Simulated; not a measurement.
# Simulated STM of Pt(111)-(2x2)-S, hcp site, part 3 of 3

What would an STM show on Pt(111)-(2x2)-S, hcp site at several biases?

Plane-wave DFT, PBE, built-in PAW (the session's first sound run).

So far, work function, upper face (eV): step 2 (relaxing the slab) 4.99; step 3 (images and spectra) 4.97.

## (4) Another functional: hamiltonian.xc = "rpbe"

This step: plane-wave DFT, RPBE, built-in PAW; Tersoff-Hamann images, but for the change named below.

The geometry is kept and the functional is RPBE; other changes against the main runs: but for the change named below files.

input.yaml reads:

```yaml
crystal:
  lattice:
    - [5.5437171645, 0.0, 0.0]
    - [2.7718585823, 4.8009998959, 0.0]
    - [0.0, 0.0, 25.6549427156]
  atoms:
    - { symbol: Pt, position: [0.0, 0.0, 0.3313201707] }
    - { symbol: Pt, position: [0.0, 0.5, 0.3313201707] }
    - { symbol: Pt, position: [0.5, 0.0, 0.3313201707] }
    - { symbol: Pt, position: [0.5, 0.5, 0.3313201707] }
    - { symbol: Pt, position: [0.1666666667, 0.1666666667, 0.4195375984] }
    - { symbol: Pt, position: [0.1666666667, 0.6666666667, 0.4195375984] }
    - { symbol: Pt, position: [0.6666666667, 0.1666666667, 0.4195375984] }
    - { symbol: Pt, position: [0.6666666667, 0.6666666667, 0.4195375984] }
    - { symbol: Pt, position: [0.3333333333, 0.3333333333, 0.5089392465] }
    - { symbol: Pt, position: [0.3362870194, 0.8318564903, 0.5104331353] }
    - { symbol: Pt, position: [0.8318564903, 0.3362870194, 0.5104331353] }
    - { symbol: Pt, position: [0.8318564903, 0.8318564903, 0.5104331353] }
    - { symbol: Pt, position: [0.0, 0.0, 0.5988514357] }
    - { symbol: Pt, position: [-0.0070612246, 0.5035306123, 0.6037900401] }
    - { symbol: Pt, position: [0.5035306123, -0.0070612246, 0.6037900401] }
    - { symbol: Pt, position: [0.5035306123, 0.5035306123, 0.6037900401] }
    - { symbol: S, position: [0.3333333333, 0.3333333333, 0.6655586489] }
kpoints:
  mp_grid: { grid: [12, 12, 1] }
hamiltonian:
  xc: rpbe
scf:
  occupations: { method: fermi_dirac, width: 0.05 }
  convergence: { dr2_threshold: 1.0e-09 }
  n_extra_bands: 33
efield:
  axis: 3
  dipole_correction: true
  ramp_position: 0.97
  ramp_width: 0.06
output:
  band_densities: [{ e_range: [-0.7, 0] }, { e_range: [0, 0.7] }]
  write_potential: true
  write_density: true
  volumetric_format: npy
```

Run with:

```bash
> dft run input.yaml --threads 4 --pin off --max-ram 12288MiB --backend cpu --events-out ev --progress --plain --runs-dir out
```

Numbers of over 12 decimals in the logs are rounded to 6 here.

What it wrote:

```text
[...]
Crystal: 17 atoms, lattice volume = 682.816 Å³
Basis set: ecut = 420 eV, 13321 PW (Γ)
Bands: 180, of which v1, the nominal top of the filled ones, is band 147 counted from 1 (146 counted from 0)
Symmetry: 6 space group operations
[...]
k-points: 19 of 144 (time reversal used)
[...]
SCF iter   1: F=—  HF=-201491.700235 eV  |F-HF|=—  |Δ(HF+E_count)|=         —  Δρ=9.60e-3  dr2=8.43e0  ethr=1.77e-3  p=0.027 e·Å  D=7.11e-3 V/Å  ΔV_dip=-0.18 eV  dr2_dipole=3.71e0  V_vac-E_F(+/−)=4.96/5.15 eV  ⟨swp⟩=7.5  Hψ=14420  notcnv=0  defer=248
[...]
SCF iter  15: F=-201491.591172 eV  HF=-201491.591172 eV  |F-HF|=1.46e-10  |Δ(HF+E_count)|=   1.40e-9  Δρ=1.17e-7  dr2=2.81e-10  ethr=1.00e-12  p=0.097 e·Å  D=2.56e-2 V/Å  ΔV_dip=-0.66 eV  dr2_dipole=1.77e-12  V_vac-E_F(+/−)=4.87/5.52 eV  ⟨swp⟩=14.8  Hψ=12812  notcnv=0
SCF 1 converged in 15 iterations: F = -201491.591172 eV  dr2 = 2.81e-10
[...]
SCF converged after 15 iterations
Free energy (F): -201491.591172 eV
[...]
Internal energy: -201491.366303 eV  (E = F + TS)
E sigma→0 (E₀):  -201491.478737 eV
Entropy (-TS):   -0.224869 eV (-13.228 meV/atom)
Fermi energy:    5.254744 eV
Dipole field:    D = 0.025602 V/Å  (p = 0.096608 e·Å, saw-weighted, corrected)
Work function:   Φ+ = 4.8672 eV   Φ− = 5.5240 eV
[...]
--- Band table (eV; the first three rows and the last of 19) ---
  k-point 0: bands = [... 143 lower, 5.4730, 5.6063, 5.6395, 5.6395, 5.6887, 5.6887, 5.8543, 5.8543, ... 29 higher]
  k-point 1: bands = [... 143 lower, 5.4721, 5.4795, 5.5456, 5.5666, 5.6138, 5.6161, 5.7365, 5.7761, ... 29 higher]
  k-point 2: bands = [... 143 lower, 5.1958, 5.2784, 5.3477, 5.3838, 5.4498, 5.4985, 5.5717, 5.6482, ... 29 higher]
  k-point 18: bands = [... 143 lower, 4.8294, 4.8333, 4.8477, 4.8619, 4.9118, 4.9253, 4.9750, 5.0355, ... 29 higher]
--- Band densities, each state counted as filled ---
  window                                       electrons  max residual (eV)  cut levels
  e_range: [-0.7, 0]                           18.944444             2.4e-6           0
  e_range: [0, 0.7]                            11.444444             4.1e-4           0
```

Run time: 1.8 min. Hardware: 4 threads of Arm Neoverse V2, shared host; peak memory 3.9 GiB.

This step gave:

```yaml
energy_at_zero_smearing: -201491.4787 eV
work_function_upper_face: 4.867 eV
work_function_lower_face: 5.524 eV
dipole_along_the_normal: 0.09661 e·Å
decay_constant_at_minus_0p7_v: 1.331 Å⁻¹
decay_constant_at_plus_0p7_v: 1.215 Å⁻¹
step_between_the_vacuum_levels: -0.6568 eV
```

Tip height over the top atom over a1 and a2. Constant current at the density 4.187e-05 e/Å^3, sample bias -0.7 V.

Values in Å, 12 rows by 16 columns, each cell a mean:
```
2.12 2.12 2.11 2.09 2.10 2.13 2.18 2.23 2.27 2.26 2.23 2.18 2.11 2.09 2.09 2.11
2.15 2.17 2.16 2.12 2.05 2.00 1.97 1.96 1.98 1.98 1.98 1.96 1.95 1.97 2.03 2.10
2.23 2.29 2.30 2.27 2.18 2.07 1.96 1.86 1.79 1.77 1.77 1.78 1.81 1.89 2.01 2.13
2.37 2.46 2.51 2.51 2.45 2.35 2.22 2.05 1.86 1.75 1.70 1.69 1.76 1.88 2.05 2.22
2.47 2.59 2.66 2.69 2.67 2.60 2.50 2.34 2.12 1.93 1.78 1.71 1.75 1.89 2.08 2.28
2.53 2.67 2.76 2.82 2.83 2.79 2.72 2.60 2.41 2.20 1.98 1.82 1.78 1.89 2.08 2.31
2.51 2.67 2.80 2.88 2.92 2.92 2.88 2.80 2.65 2.48 2.26 2.04 1.88 1.89 2.05 2.27
2.43 2.61 2.76 2.86 2.94 2.96 2.94 2.89 2.78 2.64 2.46 2.25 2.04 1.96 2.02 2.19
2.31 2.50 2.66 2.79 2.89 2.93 2.94 2.92 2.84 2.73 2.58 2.41 2.19 2.06 2.04 2.12
2.19 2.33 2.49 2.63 2.76 2.83 2.86 2.86 2.82 2.74 2.63 2.48 2.30 2.17 2.10 2.10
2.14 2.20 2.30 2.43 2.57 2.66 2.72 2.74 2.72 2.67 2.58 2.47 2.31 2.20 2.14 2.12
2.12 2.13 2.16 2.22 2.33 2.42 2.50 2.54 2.56 2.53 2.46 2.38 2.26 2.18 2.14 2.12
```
Columns: a1 from 0 to 0.95; rows upwards: a2 from 0 to 0.95.

The work function comes to 4.87 eV, -0.10 eV from the first level.

## (5) Another functional: hamiltonian.xc = "lda"

This step: plane-wave DFT, LDA, built-in PAW; Tersoff-Hamann images, but for the change named below.

The geometry is kept and the functional is LDA; other changes against the main runs: but for the change named below files.

Changes to input.yaml since step 4:

```diff
@@ -26,3 +26,3 @@
 hamiltonian:
-  xc: rpbe
+  xc: lda
 scf:
```

What it wrote:

```text
[...]
Crystal: 17 atoms, lattice volume = 682.816 Å³
Basis set: ecut = 420 eV, 13321 PW (Γ)
Bands: 180, of which v1, the nominal top of the filled ones, is band 147 counted from 1 (146 counted from 0)
Symmetry: 6 space group operations
[...]
k-points: 19 of 144 (time reversal used)
[...]
SCF iter   1: F=—  HF=-196784.572227 eV  |F-HF|=—  |Δ(HF+E_count)|=         —  Δρ=9.75e-3  dr2=8.84e0  ethr=1.77e-3  p=0.027 e·Å  D=7.11e-3 V/Å  ΔV_dip=-0.18 eV  dr2_dipole=4.14e0  V_vac-E_F(+/−)=5.33/5.51 eV  ⟨swp⟩=7.4  Hψ=14651  notcnv=0  defer=198
[...]
SCF iter  15: F=-196784.420466 eV  HF=-196784.420466 eV  |F-HF|=7.57e-10  |Δ(HF+E_count)|=   1.25e-9  Δρ=1.56e-7  dr2=5.69e-10  ethr=1.00e-12  p=0.123 e·Å  D=3.26e-2 V/Å  ΔV_dip=-0.84 eV  dr2_dipole=2.53e-11  V_vac-E_F(+/−)=5.24/6.08 eV  ⟨swp⟩=14.4  Hψ=13001  notcnv=0
SCF 1 converged in 15 iterations: F = -196784.420466 eV  dr2 = 5.69e-10
[...]
SCF converged after 15 iterations
Free energy (F): -196784.420466 eV
[...]
Internal energy: -196784.189140 eV  (E = F + TS)
E sigma→0 (E₀):  -196784.304803 eV
Entropy (-TS):   -0.231326 eV (-13.607 meV/atom)
Fermi energy:    4.799793 eV
Dipole field:    D = 0.032601 V/Å  (p = 0.123020 e·Å, saw-weighted, corrected)
Work function:   Φ+ = 5.2419 eV   Φ− = 6.0783 eV
[...]
--- Band table (eV; the first three rows and the last of 19) ---
  k-point 0: bands = [... 143 lower, 5.0220, 5.1526, 5.1847, 5.1847, 5.2276, 5.2276, 5.3443, 5.3952, ... 29 higher]
  k-point 1: bands = [... 143 lower, 5.0159, 5.0188, 5.0672, 5.1123, 5.1560, 5.1564, 5.2755, 5.3162, ... 29 higher]
  k-point 2: bands = [... 143 lower, 4.7458, 4.8273, 4.8861, 4.9293, 4.9899, 5.0347, 5.1110, 5.1814, ... 29 higher]
  k-point 18: bands = [... 143 lower, 4.3756, 4.3786, 4.3906, 4.4034, 4.4549, 4.4618, 4.5154, 4.5776, ... 29 higher]
--- Band densities, each state counted as filled ---
  window                                       electrons  max residual (eV)  cut levels
  e_range: [-0.7, 0]                           19.194444             3.1e-6           0
  e_range: [0, 0.7]                            11.402778             3.0e-4           0
```

Wall time 1.8 min (4 threads); peak memory 3.9 GiB.

Numbers from this step:

| Quantity | Value |
| --- | --- |
| energy at zero smearing | -196784.3048 eV |
| work function, upper face | 5.242 eV |
| work function, lower face | 6.078 eV |
| dipole along the normal | 0.1230 e·Å |
| decay constant at -0.7 V | 1.378 Å⁻¹ |
| decay constant at +0.7 V | 1.268 Å⁻¹ |
| step between the vacuum levels | -0.8364 eV |

Tip height over the top atom over a1 and a2. Constant current at the density 3.661e-05 e/Å^3, sample bias -0.7 V.

Values in Å, 12 rows by 16 columns, each cell a mean:
```
2.14 2.14 2.12 2.11 2.11 2.14 2.19 2.24 2.27 2.27 2.23 2.18 2.12 2.10 2.10 2.12
2.16 2.18 2.17 2.13 2.07 2.01 1.98 1.98 2.00 2.00 1.99 1.98 1.97 1.99 2.05 2.11
2.24 2.28 2.29 2.27 2.19 2.09 1.98 1.88 1.82 1.80 1.80 1.81 1.84 1.92 2.02 2.13
2.37 2.45 2.50 2.50 2.44 2.35 2.22 2.06 1.89 1.78 1.73 1.73 1.79 1.90 2.06 2.22
2.47 2.58 2.65 2.68 2.66 2.60 2.49 2.34 2.13 1.95 1.81 1.74 1.78 1.91 2.09 2.28
2.52 2.66 2.75 2.81 2.82 2.78 2.71 2.59 2.40 2.20 2.00 1.85 1.81 1.91 2.09 2.31
2.50 2.67 2.79 2.87 2.91 2.91 2.87 2.79 2.64 2.47 2.26 2.06 1.90 1.92 2.06 2.27
2.43 2.61 2.75 2.85 2.93 2.95 2.93 2.88 2.77 2.63 2.45 2.25 2.05 1.98 2.03 2.19
2.31 2.49 2.65 2.78 2.88 2.92 2.93 2.91 2.83 2.72 2.58 2.40 2.19 2.08 2.05 2.13
2.19 2.33 2.48 2.62 2.75 2.82 2.85 2.86 2.81 2.73 2.62 2.48 2.30 2.17 2.11 2.11
2.15 2.21 2.30 2.42 2.56 2.65 2.71 2.73 2.71 2.66 2.57 2.46 2.31 2.21 2.15 2.13
2.14 2.15 2.17 2.23 2.33 2.42 2.49 2.54 2.55 2.52 2.46 2.37 2.26 2.19 2.15 2.14
```
Columns: a1 from 0 to 0.95; rows upwards: a2 from 0 to 0.95.

The work function comes to 5.24 eV, +0.27 eV from the first level.

## (6) The same run with other settings

This step: plane-wave DFT, PBE, built-in PAW; Tersoff-Hamann images.

A run with a changed input: it repeats the earlier run that gave the images with kpoints.mp_grid.grid from [12, 12, 1] to [3, 3, 1]; its output block differs too.

Changes to input.yaml since step 5:

```diff
@@ -24,5 +24,5 @@
 kpoints:
-  mp_grid: { grid: [12, 12, 1] }
+  mp_grid: { grid: [3, 3, 1] }
 hamiltonian:
-  xc: lda
+  xc: pbe
 scf:
```

What it wrote:

```text
[...]
Crystal: 17 atoms, lattice volume = 682.816 Å³
Basis set: ecut = 420 eV, 13321 PW (Γ)
Bands: 180, of which v1, the nominal top of the filled ones, is band 147 counted from 1 (146 counted from 0)
Symmetry: 6 space group operations
[...]
k-points: 3 of 9 (time reversal used)
[...]
SCF iter   1: F=—  HF=-201268.159189 eV  |F-HF|=—  |Δ(HF+E_count)|=         —  Δρ=1.01e-2  dr2=9.62e0  ethr=1.77e-3  p=0.027 e·Å  D=7.11e-3 V/Å  ΔV_dip=-0.18 eV  dr2_dipole=4.29e0  V_vac-E_F(+/−)=5.05/5.23 eV  ⟨swp⟩=7.7  Hψ=2305  notcnv=0  defer=18
[...]
SCF iter  15: F=-201267.964417 eV  HF=-201267.964417 eV  |F-HF|=6.40e-10  |Δ(HF+E_count)|=   1.79e-8  Δρ=2.19e-7  dr2=6.34e-10  ethr=1.00e-12  p=0.106 e·Å  D=2.81e-2 V/Å  ΔV_dip=-0.72 eV  dr2_dipole=7.54e-12  V_vac-E_F(+/−)=4.95/5.67 eV  ⟨swp⟩=12.7  Hψ=1833  notcnv=0
SCF 1 converged in 15 iterations: F = -201267.964417 eV  dr2 = 6.34e-10
[...]
SCF converged after 15 iterations
Free energy (F): -201267.964417 eV
[...]
Internal energy: -201267.763428 eV  (E = F + TS)
E sigma→0 (E₀):  -201267.863923 eV
Entropy (-TS):   -0.200988 eV (-11.823 meV/atom)
Fermi energy:    5.145173 eV
Dipole field:    D = 0.028076 V/Å  (p = 0.105945 e·Å, saw-weighted, corrected)
Work function:   Φ+ = 4.9501 eV   Φ− = 5.6704 eV
[...]
--- Band table (eV) ---
  k-point 0: bands = [... 143 lower, 5.3522, 5.5035, 5.5355, 5.5355, 5.5784, 5.5784, 5.7318, 5.9138, ... 29 higher]
  k-point 1: bands = [... 143 lower, 4.8109, 4.9945, 5.0273, 5.1137, 5.1917, 5.2241, 5.3268, 5.4401, ... 29 higher]
  k-point 2: bands = [... 143 lower, 4.7627, 4.7645, 4.7919, 4.8109, 4.8370, 4.8606, 4.8864, 4.9488, ... 29 higher]
--- Band densities, each state counted as filled ---
  window                                       electrons  max residual (eV)  cut levels
  e_range: [-0.7, 0]                           17.777778             1.9e-6           0
  e_range: [0, 0.7]                            11.777778             3.8e-4           0
```

It took 16 s on 4 threads; peak memory 1.8 GiB.

```tsv
quantity	this run	earlier run	difference
work function, upper face (eV)	4.950	4.971	-0.021
work function, lower face (eV)	5.670	5.689	-0.019
dipole along the normal (e·Å)	0.1059	0.1056	3.3e-4
decay constant at -0.7 V (Å⁻¹)	1.342	1.345	-0.0028
corrugation at -0.7 V, setpoint from 2.5 Å (Å)	1.190	1.269	-0.079
decay constant at +0.7 V (Å⁻¹)	1.243	1.231	0.011
```

What moves beyond 0.01 in its unit (for the dipole 0.5 % and 5e-5 e·Å, for corrugations under 0.1 Å a tenth of their size): corrugation at -0.7 V, setpoint from 2.5 Å (-0.0795 Å), work function, upper face (-0.0209 eV), work function, lower face (-0.0186 eV) and decay constant at +0.7 V (+0.0112 Å⁻¹).

The change shows in the results, which are not taken further.

## (7) Varying the input

An input spoilt on purpose, to show how the run answers: it repeats the earlier run that gave the images with crystal.atoms[0].symbol from Pt to pt, and scf.max_iter set to 75; its output block differs too.

Changes to input.yaml since step 6:

```diff
@@ -6,3 +6,3 @@
   atoms:
-    - { symbol: Pt, position: [0.0, 0.0, 0.3313201707] }
+    - { symbol: pt, position: [0.0, 0.0, 0.3313201707] }
     - { symbol: Pt, position: [0.0, 0.5, 0.3313201707] }
@@ -24,3 +24,3 @@
 kpoints:
-  mp_grid: { grid: [3, 3, 1] }
+  mp_grid: { grid: [12, 12, 1] }
 hamiltonian:
@@ -31,2 +31,3 @@
   n_extra_bands: 33
+  max_iter: 75
 efield:
```

What it wrote:

```text
Error: YAML parse error: error: line 7 column 17: `pt` is not an element symbol (H … Og, case-exact)
 --> <input>:7:17
  |
5 |     - [0.0, 0.0, 25.6549427156]
6 |   atoms:
7 |     - { symbol: pt, position: [0.0, 0.0, 0.3313201707] }
  |                 ^ `pt` is not an element symbol (H … Og, case-exact)
8 |     - { symbol: Pt, position: [0.0, 0.5, 0.3313201707] }
9 |     - { symbol: Pt, position: [0.5, 0.0, 0.3313201707] }
  |
```

Wall time 0.02 s (4 threads); peak memory 0.02 GiB.

The program refused the input before any cycle.

The program's message: “Error: YAML parse error: error: line 7 column 17: `pt` is not an element symbol (H … Og, case-exact)”

The fault put into the input: an unknown element.

## (8) Outcome

```yaml
work_function: 4.97 eV
filled_states_sample_bias_minus_0p2_v_setpoint_the_mean_density_at_2p5_a: corrugation 1.0 Å, highest over S
filled_states_sample_bias_minus_0p2_v_setpoint_the_mean_density_at_4_a: corrugation 0.61 Å, highest over S
filled_states_sample_bias_minus_0p7_v_setpoint_the_mean_density_at_2p5_a: corrugation 1.3 Å, highest over S
filled_states_sample_bias_minus_0p7_v_setpoint_the_mean_density_at_4_a: corrugation 0.86 Å, highest over S
filled_states_sample_bias_minus_1p5_v_setpoint_the_mean_density_at_2p5_a: corrugation 1.2 Å, highest over S
filled_states_sample_bias_minus_1p5_v_setpoint_the_mean_density_at_4_a: corrugation 0.84 Å, highest over S
empty_states_sample_bias_plus_0p2_v_setpoint_the_mean_density_at_4_a: corrugation 0.62 Å, highest over S
empty_states_sample_bias_plus_0p7_v_setpoint_the_mean_density_at_4_a: corrugation 0.68 Å, highest over S
empty_states_sample_bias_plus_1p5_v_setpoint_the_mean_density_at_2p5_a: corrugation 1.4 Å, highest over S
empty_states_sample_bias_plus_1p5_v_setpoint_the_mean_density_at_4_a: corrugation 0.72 Å, highest over S
```

What this shows: The bright spots lie over S in the filled states and over S in the empty states, with corrugations from 0.61 to 1.4 Å. Between 3 and 5 Å the density falls as exp(−2κz) with κ from 1.18 to 1.38 Å⁻¹, so the current drops by a factor of 11 to 16 per ångström. The Tersoff-Hamann model takes an s-wave tip and leaves out forces between tip and sample. Images nearer than 3 Å are at the edge of what it can describe. The in-plane cell was held at the value typed in, not relaxed. Spin-orbit coupling is left out, which matters for the bands of elements this heavy.

[Logs are printed without paths, hosts, clocks, repeated set-up lines and the standing remarks that a program may print on its own settings, such as how far it seeks lower states.]

[Hosts, paths, dates, database ids (printed as entryN), source tags and the programs' standing remarks are cut or masked in the printed files.]
